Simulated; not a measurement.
# Magnetic state of 1 ML Ni on Ta(110), 2 substrate layers from several starts

Wanted: the moments of 1 ML Ni on Ta(110), 2 substrate layers and the energy of each order that was tried.

Calculated with an electronic-structure code; PBE; plane-wave spin-polarised DFT, collinear, PAW, self-consistent single point; PAW set soft_1.

### 1. Set-up

The cell holds 3 atoms: 2 Ta and 1 Ni. Cell: a = 2.860 Å, b = 2.860 Å, c = 18.433 Å, α = 90.0°, β = 90.0°, γ = 109.5°. pseudomorphic film on the measured substrate lattice, hard-sphere layer spacings, unrelaxed, 14 A of vacuum. Vacuum lies along c.

### 2. Run 1 (ferro +)

The first start has every moment pointing the same way.

Input file input.yaml:

```yaml
crystal:
  lattice:
    - [1.65128, -2.335263, 0.0]
    - [1.65128, 2.335263, 0.0]
    - [0.0, 0.0, 18.433463]
  atoms:
    - { symbol: Ta, position: [0.0, 0.0, 0.379744] }
    - { symbol: Ta, position: [0.5, 0.5, 0.50643] }
    - { symbol: Ni, position: [0.0, 0.0, 0.620256], spin: 1.0 }
magnetization:
  spin_polarized: true
kpoints:
  mp_grid: { grid: [12, 12, 1] }
hamiltonian:
  xc: pbe
  pseudopotentials: { kind: paw, paw: { folder: soft_1 } }
scf:
  occupations: { method: fermi_dirac, width: 0.1 }
  lower_state_search: "off"
checkpoint:
  write: ground.run
  compress: false
  write_wavefunctions: false
  write_every: 100000
```

Command:

```console
$ dft run input.yaml --threads 4 --pin off --max-ram 8192MiB --backend cpu --events-out ev --progress --plain --runs-dir out
```

Numbers of over 12 decimals in the logs are rounded to 6 here.

What it wrote:

```text
Engine: dft, aarch64-unknown-linux-gnu
Pseudopotentials: kind: paw
Pseudopotential: Ta, paw, valence charge 13, recommended cutoff 420 eV (normal), soft_1/Ta.paw
Pseudopotential: Ni, paw, valence charge 18, recommended cutoff 420 eV (normal), soft_1/Ni.paw
Functional definition: PBE
  parameter kappa = 0.804
  parameter beta = 0.066725
  exchange = pbe_x(kappa = kappa, mu = beta*pi^2/3)
  correlation = pbe_c(beta = beta)
Crystal: 3 atoms, lattice volume = 142.165 Å³
Basis set: ecut = 420 eV, 2779 PW (Γ)
Bands: 27, of which v1, the nominal top of the filled ones, is band 22 counted from 1 (21 counted from 0)
Symmetry: 4 space group operations
Space group: Cmm2 (ITA 35), of the structure as read, at distance tolerance 5.2e-5 Å
Magnetic group: BNS 35.165 (UNI 263), of the structure as read, at distance tolerance 5.2e-5 Å
k-points: 43 of 144
Non-local potential: Ta, projectors of the file, l = 0: 3, l = 1: 2, l = 2: 2, l = 3: 1
Non-local potential: Ni, projectors of the file, l = 0: 3, l = 1: 2, l = 2: 3, l = 3: 1
PAW form: soft (Blöchl's): semilocal exchange-correlation on the pseudo side does not see the compensation charge
PAW one-centre angular grid: Ta, 590 points (default); XC on 64 Gauss nodes
PAW one-centre angular grid: Ni, 590 points (default); XC on 64 Gauss nodes
Initial density: superposition of atomic densities (neutral atoms: chi_scale 0, normalization atom)
Starting moments: Σ|m| = 1 μB on 1 of 3 sites
Initial wavefunctions: pseudopotential atomic-orbital guess
Functional: x = pbe(κ = 0.804, μ = 0.219515), c = pbe(β = 0.066725)
SCF iter   1: F=—  HF=-25706.572031 eV  |F-HF|=—  |Δ(HF+E_count)|=         —  Δρ=8.38e-2 (↑2.52e-2 ↓8.38e-2)  dr2=3.43e1  dr2_m=1.35e0  M=0.159 μB ∫|m|=0.213 μB  β_m=0.30  ethr=3.10e-3  ⟨swp⟩=7.3  Hψ=10963  notcnv=0
preconditioner: auto → LDOS  [metal: Δε(μ)=0.010 eV  Ē_g=4.731 eV  σ=0.100 eV  W_gap=0.02  n_scr=12 (ndim 8)  ℏωp=13.9 eV  f_vac=0.544  D(μ)=3.35/eV (n_scr^D=12)]
spin=Collinear: LDOS preconditioning applied to the charge; magnetization (m = ρ↑ − ρ↓) channel mixes plain (no charge-response kernel on spin).
SCF iter   2: F=—  HF=-25704.604378 eV  |F-HF|=—  |Δ(HF+E_count)|=    1.97e0  Δρ=2.36e-2 (↑1.74e-2 ↓2.36e-2)  dr2=8.25e0  dr2_m=3.59e-1  M=0.270 μB ∫|m|=0.348 μB  β_m=0.30  ethr=3.10e-3  ⟨swp⟩=2.6  Hψ=5286  notcnv=0
SCF iter   3: F=—  HF=-25704.130762 eV  |F-HF|=—  |Δ(HF+E_count)|=   4.74e-1  Δρ=1.35e-2 (↑1.20e-2 ↓1.35e-2)  dr2=1.31e0  dr2_m=1.57e-1  M=0.271 μB ∫|m|=0.367 μB  β_m=0.30  ethr=3.10e-3  ⟨swp⟩=2.7  Hψ=3931  notcnv=0
SCF iter   4: F=—  HF=-25704.075581 eV  |F-HF|=—  |Δ(HF+E_count)|=   5.52e-2  Δρ=1.05e-2 (↑1.05e-2 ↓4.81e-3)  dr2=1.32e-1  dr2_m=5.61e-2  M=0.293 μB ∫|m|=0.398 μB  β_m=0.30  ethr=2.97e-3  ⟨swp⟩=2.1  Hψ=2765  notcnv=0
SCF iter   5: F=—  HF=-25704.091567 eV  |F-HF|=—  |Δ(HF+E_count)|=   1.60e-2  Δρ=8.35e-3 (↑6.17e-3 ↓8.35e-3)  dr2=2.91e-2  dr2_m=6.42e-2  M=0.236 μB ∫|m|=0.341 μB  β_m=0.30  ethr=2.99e-4  ⟨swp⟩=2.1  Hψ=3428  notcnv=0
SCF iter   6: F=—  HF=-25704.100592 eV  |F-HF|=—  |Δ(HF+E_count)|=   9.02e-3  Δρ=8.60e-3 (↑8.60e-3 ↓1.55e-3)  dr2=1.59e-1  dr2_m=2.99e-2  M=0.242 μB ∫|m|=0.346 μB  β_m=0.30  ethr=6.62e-5  ⟨swp⟩=2.0  Hψ=3636  notcnv=0
SCF iter   7: F=—  HF=-25704.099980 eV  |F-HF|=—  |Δ(HF+E_count)|=   6.12e-4  Δρ=5.32e-3 (↑5.32e-3 ↓5.30e-3)  dr2=5.75e-4  dr2_m=3.66e-2  M=0.197 μB ∫|m|=0.299 μB  β_m=0.30  ethr=6.62e-5  ⟨swp⟩=1.5  Hψ=2523  notcnv=0
SCF iter   8: F=—  HF=-25704.102813 eV  |F-HF|=—  |Δ(HF+E_count)|=   2.83e-3  Δρ=5.62e-3 (↑4.13e-3 ↓5.62e-3)  dr2=5.68e-3  dr2_m=3.09e-2  M=0.173 μB ∫|m|=0.271 μB  β_m=0.30  ethr=1.31e-6  ⟨swp⟩=2.5  Hψ=3851  notcnv=0
Mixer restart at iter 8: flushing history
spin-set hold released at iteration 8 (site moments contracting): the magnetisation degrees of freedom join the quasi-Newton model from the next iteration; the mixer history was flushed
SCF iter   9: F=—  HF=-25704.104901 eV  |F-HF|=—  |Δ(HF+E_count)|=   2.09e-3  Δρ=5.02e-3 (↑3.61e-3 ↓5.02e-3)  dr2=7.11e-3  dr2_m=2.42e-2  M=0.155 μB ∫|m|=0.248 μB  β_m=0.31  ethr=1.31e-6  ⟨swp⟩=1.6  Hψ=2653  notcnv=0
[...]
SCF iter  14: F=—  HF=-25704.112111 eV  |F-HF|=—  |Δ(HF+E_count)|=   1.76e-5  Δρ=7.40e-5 (↑3.84e-5 ↓7.40e-5)  dr2=8.81e-6  dr2_m=2.35e-6  M=0.001 μB ∫|m|=0.006 μB  β_m=0.77  ethr=1.31e-6  ⟨swp⟩=2.0  Hψ=3005  notcnv=0
SCF iter  15: F=—  HF=-25704.112116 eV  |F-HF|=—  |Δ(HF+E_count)|=   4.81e-6  Δρ=3.90e-5 (↑3.90e-5 ↓3.32e-5)  dr2=1.08e-5  dr2_m=5.77e-8  M=-0.000 μB ∫|m|=0.001 μB  β_m=0.68  ethr=2.00e-8  ⟨swp⟩=3.0  Hψ=4933  notcnv=0
SCF iter  16: F=—  HF=-25704.112117 eV  |F-HF|=—  |Δ(HF+E_count)|=   1.05e-6  Δρ=1.28e-5 (↑1.18e-5 ↓1.28e-5)  dr2=1.05e-6  dr2_m=2.08e-8  M=-0.000 μB ∫|m|=0.001 μB  β_m=0.78  ethr=2.00e-8  ⟨swp⟩=1.3  Hψ=2370  notcnv=0
iter 17 did not close the SCF: its close was put off for a magnetic moment that had not settled (scf_convergence_deferred on its scf_iter line)
SCF iter  17: F=-25704.112118 eV  HF=-25704.112118 eV  |F-HF|=6.91e-10  |Δ(HF+E_count)|=   1.01e-6  Δρ=2.16e-6 (↑2.16e-6 ↓2.12e-6)  dr2=8.50e-9  dr2_m=4.58e-9  M=-0.000 μB ∫|m|=0.000 μB  β_m=0.80  ethr=2.27e-10  ⟨swp⟩=2.0  Hψ=5874  notcnv=0
iter 18 did not close the SCF: its close was put off for a magnetic moment that had not settled (scf_convergence_deferred on its scf_iter line)
SCF iter  18: F=-25704.112118 eV  HF=-25704.112118 eV  |F-HF|=1.82e-9  |Δ(HF+E_count)|=   6.20e-9  Δρ=1.36e-6 (↑1.36e-6 ↓1.24e-6)  dr2=7.05e-9  dr2_m=8.61e-10  M=-0.000 μB ∫|m|=0.000 μB  β_m=0.90  ethr=1.93e-11  ⟨swp⟩=1.0  Hψ=7759  notcnv=0
iter 19 did not close the SCF: its close was put off for a magnetic moment that had not settled (scf_convergence_deferred on its scf_iter line)
SCF iter  19: F=-25704.112118 eV  HF=-25704.112118 eV  |F-HF|=4.84e-9  |Δ(HF+E_count)|=   5.88e-9  Δρ=1.10e-6 (↑1.07e-6 ↓1.10e-6)  dr2=5.40e-9  dr2_m=1.99e-10  M=-0.000 μB ∫|m|=0.000 μB  β_m=0.82  ethr=1.60e-11  ⟨swp⟩=1.0  Hψ=5547  notcnv=0
SCF iter  20: F=-25704.112118 eV  HF=-25704.112118 eV  |F-HF|=2.40e-10  |Δ(HF+E_count)|=  5.17e-10  Δρ=2.20e-7 (↑1.71e-7 ↓2.20e-7)  dr2=3.12e-10  dr2_m=3.03e-11  M=-0.000 μB ∫|m|=0.000 μB  ethr=1.23e-11  ⟨swp⟩=1.0  Hψ=5661  notcnv=0
WARN: the starting moments were not kept: the SCF closed with an absolute magnetisation of 2.4e-5 μB, where they sum to 1 μB in size (1 site). That is at most 0.1 of that sum. Measured as dr2_m measures the in/out step, that magnetisation stands 6.7e-11 eV from none, at or under the dr2_threshold of 1.0e-7 eV: it is no larger than a step whose dr2_m would equal this threshold. The system may hold no moment; this SCF  [...]
SCF 1 converged in 20 iterations: F = -25704.112118 eV  dr2 = 3.12e-10
  greatest PAW one-centre occupation: 1.001 electrons in one spin orbital (limit 2), on the Ni atom at site 2 (counted from 0), in its partial waves of l = 1
SCF converged after 20 iterations
Magnetization: -0.0000 μB (22.0000 up, 22.0000 down)
Absolute magnetization: 0.0000 μB (∫|ρ↑−ρ↓|, with the PAW one-centre terms)
Spin contamination: 0.0000 ħ² per cell (⟨S²⟩ above its minimum at these occupations)
Per-site moments (μB) at R_I (Å): [(-1.0249470397108343e-5, 1.179791), (-1.1815438362007083e-6, 1.101398), (1.577200722385746e-6, 1.101398)]
Free energy (F): -25704.112118 eV
Harris-Foulkes:  -25704.112118 eV  (|F-HF|=2.40e-10)
Internal energy: -25703.985865 eV  (E = F + TS)
E sigma→0 (E₀):  -25704.048991 eV
Entropy (-TS):   -0.126254 eV (-42.085 meV/atom)
Fermi energy:    3.260638 eV
--- Per-component energies (eV) ---
  E_band       = -1155.463272
  E_kinetic    = 1118.428933
  E_local      = -34094.152901  (includes V_loc(G=0)·N_el)
  E_nonlocal   = -136.268524
  E_hartree    = 16687.454007
  E_xc         = -749.539810
  E_vxc        = -604.992799  (∫ρ·V_xc dr)
  E_paw        = -18270.308317  (= ΣΔE_a)
  E_vpaw       = -813.385391  (= ΣTr[D̂ρ^β])
  E_aug_tail   = 0.001096  (compensation charges beyond the density's cutoff)
  E_ewald      = 9740.399650
  E_smearing   = -0.126254  (= −TS)
  E_closure    = -0.000000  (closes the sum)
  Σ components = -25704.112118   (vs F -25704.112118, Δ=0.00e0)
```

Elapsed: 15 s, on 4 threads of Arm Neoverse V1, shared host; peak memory 0.53 GiB.

Reading the cycles: dr2 is the Hartree energy of the density residual (eV), the measure of convergence; HF is the Harris–Foulkes estimate of the energy, which meets the free energy F at convergence.

The site moment vanishes on all atoms.

The run ends non-magnetic by the rule used here (no moment over 0.15 μB; the largest is 0.000).

### 3. Order 2, typed as antiferro q=(1/2,1/2,0) +−

Wavevectors q are in fractions of the reciprocal vectors of the first cell as typed.

Now an order with opposed moments, at the same cutoff and smearing.

This order needs a doubled cell of 6 atoms.

input.yaml, the sections that differ from step 2:

```yaml
crystal:
  lattice:
    - [3.30256, -4.670526, 0.0]
    - [3.30256, 0.0, 0.0]
    - [0.0, 0.0, 18.433463]
  atoms:
    - { symbol: Ta, position: [0.0, 0.0, 0.379744] }
    - { symbol: Ta, position: [0.5, 0.0, 0.379744] }
    - { symbol: Ta, position: [0.0, 0.5, 0.50643] }
    - { symbol: Ta, position: [0.5, 0.5, 0.50643] }
    - { symbol: Ni, position: [0.0, 0.0, 0.620256], spin: 1.0 }
    - { symbol: Ni, position: [0.5, 0.0, 0.620256], spin: -1.0 }
kpoints:
  mp_grid: { grid: [6, 12, 1] }
# magnetization, hamiltonian, scf, checkpoint: as in step 2
```

What it wrote:

```text
[...]
Crystal: 6 atoms, lattice volume = 284.330 Å³
Basis set: ecut = 420 eV, 5585 PW (Γ)
Bands: 54, of which v1, the nominal top of the filled ones, is band 44 counted from 1 (43 counted from 0)
Symmetry: 4 space group operations
[...]
k-points: 25 of 72
[...]
Starting moments: Σ|m| = 2 μB on 2 of 6 sites
Starting magnetic order: antiferromagnet; a translation exchanges its spin sublattices: spin-degenerate at every k-point
[...]
SCF iter   1: F=—  HF=-51413.153034 eV  |F-HF|=—  |Δ(HF+E_count)|=         —  Δρ=6.17e-2 (↑6.17e-2 ↓6.17e-2)  dr2=6.80e1  dr2_m=2.64e0  M=0.000 μB ∫|m|=0.394 μB  β_m=0.30  ethr=3.10e-3  ⟨swp⟩=8.0  Hψ=5835  notcnv=0  defer=1
[...]
SCF iter  19: F=-51408.224243 eV  HF=-51408.224243 eV  |F-HF|=5.53e-10  |Δ(HF+E_count)|=  6.55e-10  Δρ=2.71e-7 (↑2.71e-7 ↓2.70e-7)  dr2=5.34e-10  dr2_m=2.83e-11  M=0.000 μB ∫|m|=0.000 μB  ethr=1.00e-12  ⟨swp⟩=1.2  Hψ=4206  notcnv=0
[...]
SCF 1 converged in 19 iterations: F = -51408.224243 eV  dr2 = 5.34e-10
[...]
SCF converged after 19 iterations
Magnetization: 0.0000 μB (44.0000 up, 44.0000 down)
Absolute magnetization: 0.0000 μB (∫|ρ↑−ρ↓|, with the PAW one-centre terms)
[...]
Per-site moments (μB) at R_I (Å): [(-3.936383477083757e-6, 1.179791), (3.9363834770837565e-6, 1.179791), (5.432063064994129e-7, 1.101398), (-5.432063064994133e-7, 1.101398), (-7.827660953996981e-6, 1.101398), (7.827660953996981e-6, 1.101398)]
Free energy (F): -51408.224243 eV
[...]
Internal energy: -51407.971736 eV  (E = F + TS)
E sigma→0 (E₀):  -51408.097989 eV
Entropy (-TS):   -0.252508 eV (-42.085 meV/atom)
Fermi energy:    3.260640 eV
[...]
```

Elapsed: 16 s, on 4 threads; peak memory 0.87 GiB.

The site moment vanishes on all atoms.

The run ends non-magnetic by the rule used here (no moment over 0.15 μB; the largest is 0.000).

### 4. Results

| Item | Value |
| --- | --- |
| lowest state found | non-magnetic |
| starts that kept a moment | 0 of 2 |

In words: None of the 2 starts keeps a moment, so these runs find no magnetism at this level; orders in larger cells may still exist. The runs' energies spread over 0.0011 meV an atom.

What this leaves open: Only free energies at a smearing of 0.1 eV are compared; with states at the Fermi level the differences shift at zero width. Only 1 distinct end states were reached, which is no proof of the ground state: further patterns and wavevectors are not in the ranking. The program's own search for lower states was off in the run that this rests on.

[Logs and program files are shortened in this print: banners, set-up blocks, solver, clock and traceback lines can be left out without a mark of their own.]

[Logs are printed without paths, hosts, clocks, repeated set-up lines and the standing remarks that a program may print on its own settings, such as how far it seeks lower states.]

[Hosts, paths, dates, database ids (printed as entryN), source tags and the programs' standing remarks are cut or masked in the printed files.]

[Where a cell is said to come from a database of computed structures, the database is the Materials Project.]
